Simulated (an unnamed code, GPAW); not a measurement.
# Work function of Rb/Pd(100) at several levels, part 2 of 3

Aim: the work function of both faces of Rb/Pd(100), and its spread over functionals and bases.

GPAW 26.7.0 and the unnamed code; unnamed-code plane waves; slab in vacuum with a dipole correction, relaxation; PAW set soft_1 (the session's first sound run).

So far, upper work function (eV): step 2 (relaxing the atoms) 1.51.

**3. The slab's potential**

The work function is the vacuum plateau of the electrostatic potential less the Fermi level; a dipole layer lets the two faces have plateaus of their own.

This step: GPAW, PAW setups; slab in vacuum (GPAW 26.7.0).

The input, run.py:

```python
import json
import numpy as np
from ase import Atoms
from gpaw import GPAW, PW

slab = Atoms(
    ['Pd', 'Pd', 'Pd', 'Pd', 'Pd', 'Pd', 'Pd', 'Pd', 'Pd', 'Pd', 'Pd', 'Pd', 'Pd', 'Pd', 'Pd', 'Pd', 'Rb'],
    positions=[
        [1.37532, 1.37532, 8.00000],
        [0.00000, 0.00000, 9.94500],
        [1.37532, 1.37532, 11.89000],
        [-0.00685, -0.00685, 13.88484],
        [1.37532, 4.12597, 8.00000],
        [0.00000, 2.75065, 9.94500],
        [1.37532, 4.12597, 11.89000],
        [-0.00685, 2.75749, 13.88484],
        [4.12597, 1.37532, 8.00000],
        [2.75065, 0.00000, 9.94500],
        [4.12597, 1.37532, 11.89000],
        [2.75749, -0.00685, 13.88484],
        [4.12597, 4.12597, 8.00000],
        [2.75065, 2.75065, 9.94500],
        [4.12597, 4.12597, 11.89000],
        [2.75749, 2.75749, 13.88484],
        [1.37532, 1.37532, 16.53268]],
    cell=[[5.50129, 0.0, 0.0], [0.0, 5.50129, 0.0], [0.0, 0.0, 25.06395]],
    pbc=[True, True, False])

slab.calc = GPAW(mode=PW(400), xc='PBE', kpts={'size': (6, 6, 1), 'gamma': True},
                 occupations={'name': 'fermi-dirac', 'width': 0.1}, nbands='160%',
                 convergence={'density': 1e-05}, maxiter=200,
                 poissonsolver={'dipolelayer': 'xy'},
                 symmetry={'tolerance': 1e-3}, txt='slab.txt')
result = {}
energy = slab.get_potential_energy()
fermi = slab.calc.get_fermi_level()
v = slab.calc.get_electrostatic_potential().mean((0, 1)) - fermi
n = slab.calc.get_pseudo_density().mean((0, 1))
L = slab.cell[2, 2]
z = np.arange(len(v)) * L / len(v)
low, high = slab.positions[:, 2].min(), slab.positions[:, 2].max()
below, above = np.interp([low - 5.8, high + 5.8], z, v)
slopes = [np.interp(x, z, np.gradient(v, z)) for x in (low - 5.8, high + 5.8)]
eps = np.array([[slab.calc.get_eigenvalues(k, s) for k in range(len(slab.calc.get_ibz_k_points()))]
                for s in range(slab.calc.get_number_of_spins())]) - fermi
top, bottom = eps[eps < 0].max(), eps[eps > 0].min()
dipole = slab.get_dipole_moment()[2]
print(f'energy {energy:.4f} eV, Fermi level {fermi:.4f} eV, dipole {dipole:.5f} e A')
print(f'potential 5.8 A off the faces, from the Fermi level: lower {below:.4f} eV, upper {above:.4f} eV')
print(f'slope of the potential there: lower {slopes[0]:.5f}, upper {slopes[1]:.5f} eV/A')
print(f'nearest levels on the mesh: {top:.4f} and {bottom:.4f} eV')
print('magnetic moment', round(slab.get_magnetic_moment(), 3))
result.update(energy=energy, fermi=fermi, dipole=dipole, below=below, above=above, slopes=slopes, edges=[top, bottom],
              z=z.tolist(), v=v.tolist(), n=n.tolist(), positions=slab.positions.tolist(),
              forces=slab.get_forces(apply_constraint=False).tolist(), moments=slab.get_magnetic_moments().tolist())
json.dump(result, open('result.json', 'w'))
```

The run is started by

```sh
> OMP_NUM_THREADS=1 OPENBLAS_NUM_THREADS=1 python run.py
```

The program printed:

```text
energy -57.9972 eV, Fermi level 1.1015 eV, dipole 0.59817 e A
potential 5.8 A off the faces, from the Fermi level: lower 5.0889 eV, upper 1.5092 eV
slope of the potential there: lower 0.00012, upper 0.00198 eV/A
nearest levels on the mesh: -0.0015 and 0.0072 eV
magnetic moment 0.0
```

Numbers from this step:

| Item | Value |
| --- | --- |
| dipole along the normal | 0.5982 e·Å |
| levels nearest the Fermi level on the mesh | -0.001496, 0.007247 eV from the Fermi level |
| lower work function | 5.089 eV |

The electrostatic potential energy of an electron (without an applied field's), less the Fermi level, planar mean oscillates, so the rows of the table below give means over windows of 1 Å about each position, cut where the curve ends. Its maxima inside the range that stand out by 2 % of the span (Å: eV): 1.8: 5.09, 9.0: -1.07, 11.0: -1.36, 12.8: -0.686, 15.2: 2.87. Its minima: 8.0: -19.2, 9.9: -19.5, 11.9: -19.5, 13.9: -19.3, 16.6: -4.60.

Electrostatic potential energy of an electron (without an applied field's), less the Fermi level, planar mean against z; means over each step:

| z (Å) | electrostatic potential energy of an electron (without an applied field's), less the Fermi level, planar mean (eV) |
| --- | --- |
| 0 | 4.42 |
| 1 | 5.09 |
| 2 | 5.09 |
| 3 | 5.09 |
| 4 | 5.09 |
| 5 | 5.07 |
| 6 | 4.80 |
| 7 | 0.614 |
| 8 | -14.7 |
| 9 | -3.81 |
| 10 | -14.9 |
| 11 | -4.21 |
| 12 | -14.6 |
| 13 | -3.55 |
| 14 | -14.2 |
| 15 | 1.19 |
| 16 | -0.698 |
| 17 | -2.17 |
| 18 | 1.01 |
| 19 | 1.39 |
| 20 | 1.47 |
| 21 | 1.50 |
| 22 | 1.51 |
| 23 | 1.51 |
| 24 | 1.51 |

The pseudo valence density, planar mean oscillates, so the rows of the table below give means over windows of 1.98 Å about each position, cut where the curve ends. Its maxima inside the range that stand out by 2 % of the span (Å: e/Å³): 7.9: 2.35, 10.0: 2.33, 11.9: 2.41, 13.8: 2.27, 16.5: 0.215. Its minima: 9.0: 0.353, 10.9: 0.356, 12.9: 0.333, 15.5: 0.0642.

The pseudo valence density, planar mean by z; means over each step:

```
z (Å)  pseudo valence density, planar mean (e/Å³)
 2.97                                      7.9e-6
 4.95                                     0.00145
 6.93                                       0.443
 8.91                                        1.11
10.89                                        1.11
12.87                                        1.05
14.85                                       0.584
16.83                                       0.126
18.81                                     0.00280
20.79                                      1.4e-4
```

Force by atom:

```
atom  x (eV/Å)  y (eV/Å)  z (eV/Å)   size
 Pd1     0.000     0.000    -0.192  0.192
 Pd2     0.000     0.000    -0.130  0.130
 Pd3     0.000     0.000     0.410  0.410
 Pd4    -0.007    -0.007    -0.003  0.010
 Pd5     0.000     0.000    -0.195  0.195
 Pd6     0.000     0.000    -0.130  0.130
 Pd7     0.000     0.000     0.336  0.336
 Pd8    -0.007     0.007    -0.003  0.010
 Pd9     0.000     0.000    -0.195  0.195
Pd10     0.000     0.000    -0.130  0.130
Pd11     0.000     0.000     0.336  0.336
Pd12     0.007    -0.007    -0.003  0.010
Pd13     0.000     0.000    -0.199  0.199
Pd14     0.000     0.000    -0.130  0.130
Pd15     0.000     0.000     0.217  0.217
Pd16     0.007     0.007    -0.003  0.010
Rb17     0.000     0.000     0.034  0.034
```

The potential is flat to 0.002 eV/Å where it is read, so the vacuum is wide enough. The geometry is the other program's minimum; here the largest force on a free atom is 0.034 eV/Å.

**4. Self-consistent run: xc = "revPBE"**

The same geometry under revPBE, to see how far the functional moves the levels against the vacuum.

Edit run.py of step 3 so:

```diff
@@ -28,3 +28,3 @@
 
-slab.calc = GPAW(mode=PW(400), xc='PBE', kpts={'size': (6, 6, 1), 'gamma': True},
+slab.calc = GPAW(mode=PW(400), xc='revPBE', kpts={'size': (6, 6, 1), 'gamma': True},
                  occupations={'name': 'fermi-dirac', 'width': 0.1}, nbands='160%',
```

The program printed:

```text
energy -50.1025 eV, Fermi level 1.2290 eV, dipole 0.59158 e A
potential 5.8 A off the faces, from the Fermi level: lower 4.9211 eV, upper 1.3798 eV
slope of the potential there: lower 0.00010, upper 0.00330 eV/A
nearest levels on the mesh: -0.0029 and 0.0062 eV
magnetic moment 0.0
```

This step gave:

- dipole along the normal: 0.5916 e·Å
- levels nearest the Fermi level on the mesh: -0.002941, 0.006176 eV from the Fermi level
- upper work function: 1.380 eV
- lower work function: 4.921 eV

Electrostatic potential energy of an electron (without an applied field's), less the Fermi level, planar mean against z:

```
z (Å)  electrostatic potential energy of an electron (without an applied field's), less the Fermi level, planar mean (eV)
  0.0                                                                                                                3.15
  0.5                                                                                                                4.92
  1.0                                                                                                                4.92
  1.5                                                                                                                4.92
  2.0                                                                                                                4.92
  2.5                                                                                                                4.92
  3.0                                                                                                                4.92
  3.5                                                                                                                4.92
  4.0                                                                                                                4.92
  4.5                                                                                                                4.92
  5.0                                                                                                                4.90
  5.5                                                                                                                4.86
  6.0                                                                                                                4.70
  6.5                                                                                                                4.11
  7.0                                                                                                                1.70
  7.5                                                                                                               -7.77
  8.0                                                                                                               -19.2
  8.5                                                                                                               -8.06
  9.0                                                                                                               -1.23
  9.5                                                                                                               -9.91
 10.0                                                                                                               -19.2
 10.5                                                                                                               -6.93
 11.0                                                                                                               -1.66
 11.5                                                                                                               -11.6
 12.0                                                                                                               -18.7
 12.5                                                                                                               -5.38
 13.0                                                                                                               -1.12
 13.5                                                                                                               -11.4
 14.0                                                                                                               -18.4
 14.5                                                                                                               -4.59
 15.0                                                                                                                2.13
 15.5                                                                                                                2.40
 16.0                                                                                                              -0.584
 16.5                                                                                                               -4.74
 17.0                                                                                                               -2.28
 17.5                                                                                                               0.251
 18.0                                                                                                               0.917
 18.5                                                                                                                1.14
 19.0                                                                                                                1.24
 19.5                                                                                                                1.30
 20.0                                                                                                                1.34
 20.5                                                                                                                1.36
 21.0                                                                                                                1.37
 21.5                                                                                                                1.37
 22.0                                                                                                                1.38
 22.5                                                                                                                1.38
 23.0                                                                                                                1.38
 23.5                                                                                                                1.38
 24.0                                                                                                                1.38
 24.5                                                                                                                1.38
```

The pseudo valence density, planar mean oscillates, so the rows of the table below give means over windows of 1.98 Å about each position, cut where the curve ends. Its maxima inside the range that stand out by 2 % of the span (Å: e/Å³): 7.9: 2.35, 10.0: 2.33, 11.9: 2.41, 13.8: 2.27, 16.5: 0.215. Its minima: 9.0: 0.352, 10.9: 0.355, 12.9: 0.332, 15.5: 0.0639.

Table of pseudo valence density, planar mean by z; means over each step:

```
z (Å)  pseudo valence density, planar mean (e/Å³)
 2.97                                      8.4e-6
 4.95                                     0.00141
 6.93                                       0.443
 8.91                                        1.11
10.89                                        1.11
12.87                                        1.05
14.85                                       0.584
16.83                                       0.126
18.81                                     0.00280
20.79                                      1.6e-4
```

Force by atom:

```csv
atom,x (eV/Å),y (eV/Å),z (eV/Å),size
Pd1,0.000,0.000,-0.371,0.371
Pd2,0.000,0.000,-0.125,0.125
Pd3,0.000,0.000,0.413,0.413
Pd4,-0.013,-0.013,0.128,0.130
Pd5,0.000,0.000,-0.374,0.374
Pd6,0.000,0.000,-0.125,0.125
Pd7,0.000,0.000,0.337,0.337
Pd8,-0.013,0.013,0.128,0.130
Pd9,0.000,0.000,-0.374,0.374
Pd10,0.000,0.000,-0.125,0.125
Pd11,0.000,0.000,0.337,0.337
Pd12,0.013,-0.013,0.128,0.130
Pd13,0.000,0.000,-0.378,0.378
Pd14,0.000,0.000,-0.125,0.125
Pd15,0.000,0.000,0.217,0.217
Pd16,0.013,0.013,0.128,0.130
Rb17,0.000,0.000,0.181,0.181
```

The upper face's work function is 1.380 eV, against 1.509 eV in the first plane-wave PBE run at this geometry.

**5. OptPBE vdW: xc = "optPBE-vdW"**

The same geometry under optPBE-vdW, to see how far the functional moves the levels against the vacuum (the van der Waals functionals take revPBE setups).

Edit run.py of step 4 so:

```diff
@@ -28,3 +28,3 @@
 
-slab.calc = GPAW(mode=PW(400), xc='revPBE', kpts={'size': (6, 6, 1), 'gamma': True},
+slab.calc = GPAW(mode=PW(400), xc='optPBE-vdW', kpts={'size': (6, 6, 1), 'gamma': True},
                  occupations={'name': 'fermi-dirac', 'width': 0.1}, nbands='160%',
```

The program printed:

```text
energy -302.3239 eV, Fermi level 0.9264 eV, dipole 0.56707 e A
potential 5.8 A off the faces, from the Fermi level: lower 5.2721 eV, upper 1.8772 eV
slope of the potential there: lower 0.00007, upper 0.00366 eV/A
nearest levels on the mesh: -0.0043 and 0.0035 eV
magnetic moment 0.0
```

This step gave:

```
dipole along the normal                    : 0.5671 e·Å
levels nearest the Fermi level on the mesh : -0.004292, 0.003521 eV from the Fermi level
upper work function                        : 1.877 eV
lower work function                        : 5.272 eV
```

The electrostatic potential energy of an electron (without an applied field's), less the Fermi level, planar mean oscillates, so the rows of the table below give means over windows of 1 Å about each position, cut where the curve ends. Its maxima inside the range that stand out by 2 % of the span (Å: eV): 1.8: 5.27, 9.0: -1.12, 11.0: -1.40, 12.8: -0.743, 15.2: 2.88. Its minima: 8.0: -19.1, 9.9: -19.4, 11.9: -19.4, 13.9: -19.1, 16.6: -4.45.

Table of electrostatic potential energy of an electron (without an applied field's), less the Fermi level, planar mean by z; means over each step:

| z (Å) | electrostatic potential energy of an electron (without an applied field's), less the Fermi level, planar mean (eV) |
| --- | --- |
| 0 | 4.64 |
| 1 | 5.27 |
| 2 | 5.27 |
| 3 | 5.27 |
| 4 | 5.27 |
| 5 | 5.24 |
| 6 | 4.94 |
| 7 | 0.684 |
| 8 | -14.6 |
| 9 | -3.84 |
| 10 | -14.8 |
| 11 | -4.22 |
| 12 | -14.5 |
| 13 | -3.57 |
| 14 | -14.2 |
| 15 | 1.21 |
| 16 | -0.613 |
| 17 | -1.99 |
| 18 | 1.28 |
| 19 | 1.71 |
| 20 | 1.82 |
| 21 | 1.86 |
| 22 | 1.87 |
| 23 | 1.88 |
| 24 | 1.88 |

The upper face's work function is 1.877 eV, against 1.509 eV in the first plane-wave PBE run at this geometry.

**6. Self-consistent run: xc = "vdW-DF2"**

The same geometry under vdW-DF2, to see how far the functional moves the levels against the vacuum (the van der Waals functionals take revPBE setups).

Edit run.py of step 5 so:

```diff
@@ -28,3 +28,3 @@
 
-slab.calc = GPAW(mode=PW(400), xc='optPBE-vdW', kpts={'size': (6, 6, 1), 'gamma': True},
+slab.calc = GPAW(mode=PW(400), xc='vdW-DF2', kpts={'size': (6, 6, 1), 'gamma': True},
                  occupations={'name': 'fermi-dirac', 'width': 0.1}, nbands='160%',
```

The program printed:

```text
energy -1575.2283 eV, Fermi level 0.8249 eV, dipole 0.56017 e A
potential 5.8 A off the faces, from the Fermi level: lower 5.4837 eV, upper 2.1311 eV
slope of the potential there: lower 0.00001, upper 0.00233 eV/A
nearest levels on the mesh: -0.0006 and 0.0059 eV
magnetic moment 0.0
```

Numbers from this step:

* dipole along the normal: 0.5602 e·Å
* levels nearest the Fermi level on the mesh: -5.68e-4, 0.005930 eV from the Fermi level
* upper work function: 2.131 eV
* lower work function: 5.484 eV

The upper face's work function is 2.131 eV, against 1.509 eV in the first plane-wave PBE run at this geometry.

**7. Result by level**

Results by setting:

| no. | run | upper work function (eV) | lower work function (eV) |
| --- | --- | --- | --- |
| 1 | pw | 1.509 | 5.089 |
| 2 | revPBE | 1.380 | 4.921 |
| 3 | optPBE vdW | 1.877 | 5.272 |
| 4 | vdW DF2 | 2.131 | 5.484 |

**8. Real-space grid**

A real-space grid is a second complete basis, so it checks the plane-wave result.

Edit run.py of step 6 so:

```diff
@@ -3,3 +3,3 @@
 from ase import Atoms
-from gpaw import GPAW, PW
+from gpaw import GPAW
 
@@ -28,3 +28,3 @@
 
-slab.calc = GPAW(mode=PW(400), xc='vdW-DF2', kpts={'size': (6, 6, 1), 'gamma': True},
+slab.calc = GPAW(mode='fd', h=0.18, xc='PBE', kpts={'size': (6, 6, 1), 'gamma': True},
                  occupations={'name': 'fermi-dirac', 'width': 0.1}, nbands='160%',
```

The program printed:

```text

```

The run was cut off at its time limit.

[end of part 2 of 3]

[Logs are printed without paths, hosts, clocks, repeated set-up lines and the standing remarks that a program may print on its own settings, such as how far it seeks lower states.]

[Hosts, paths, dates, database ids (printed as entryN), source tags and the programs' standing remarks are cut or masked in the printed files.]
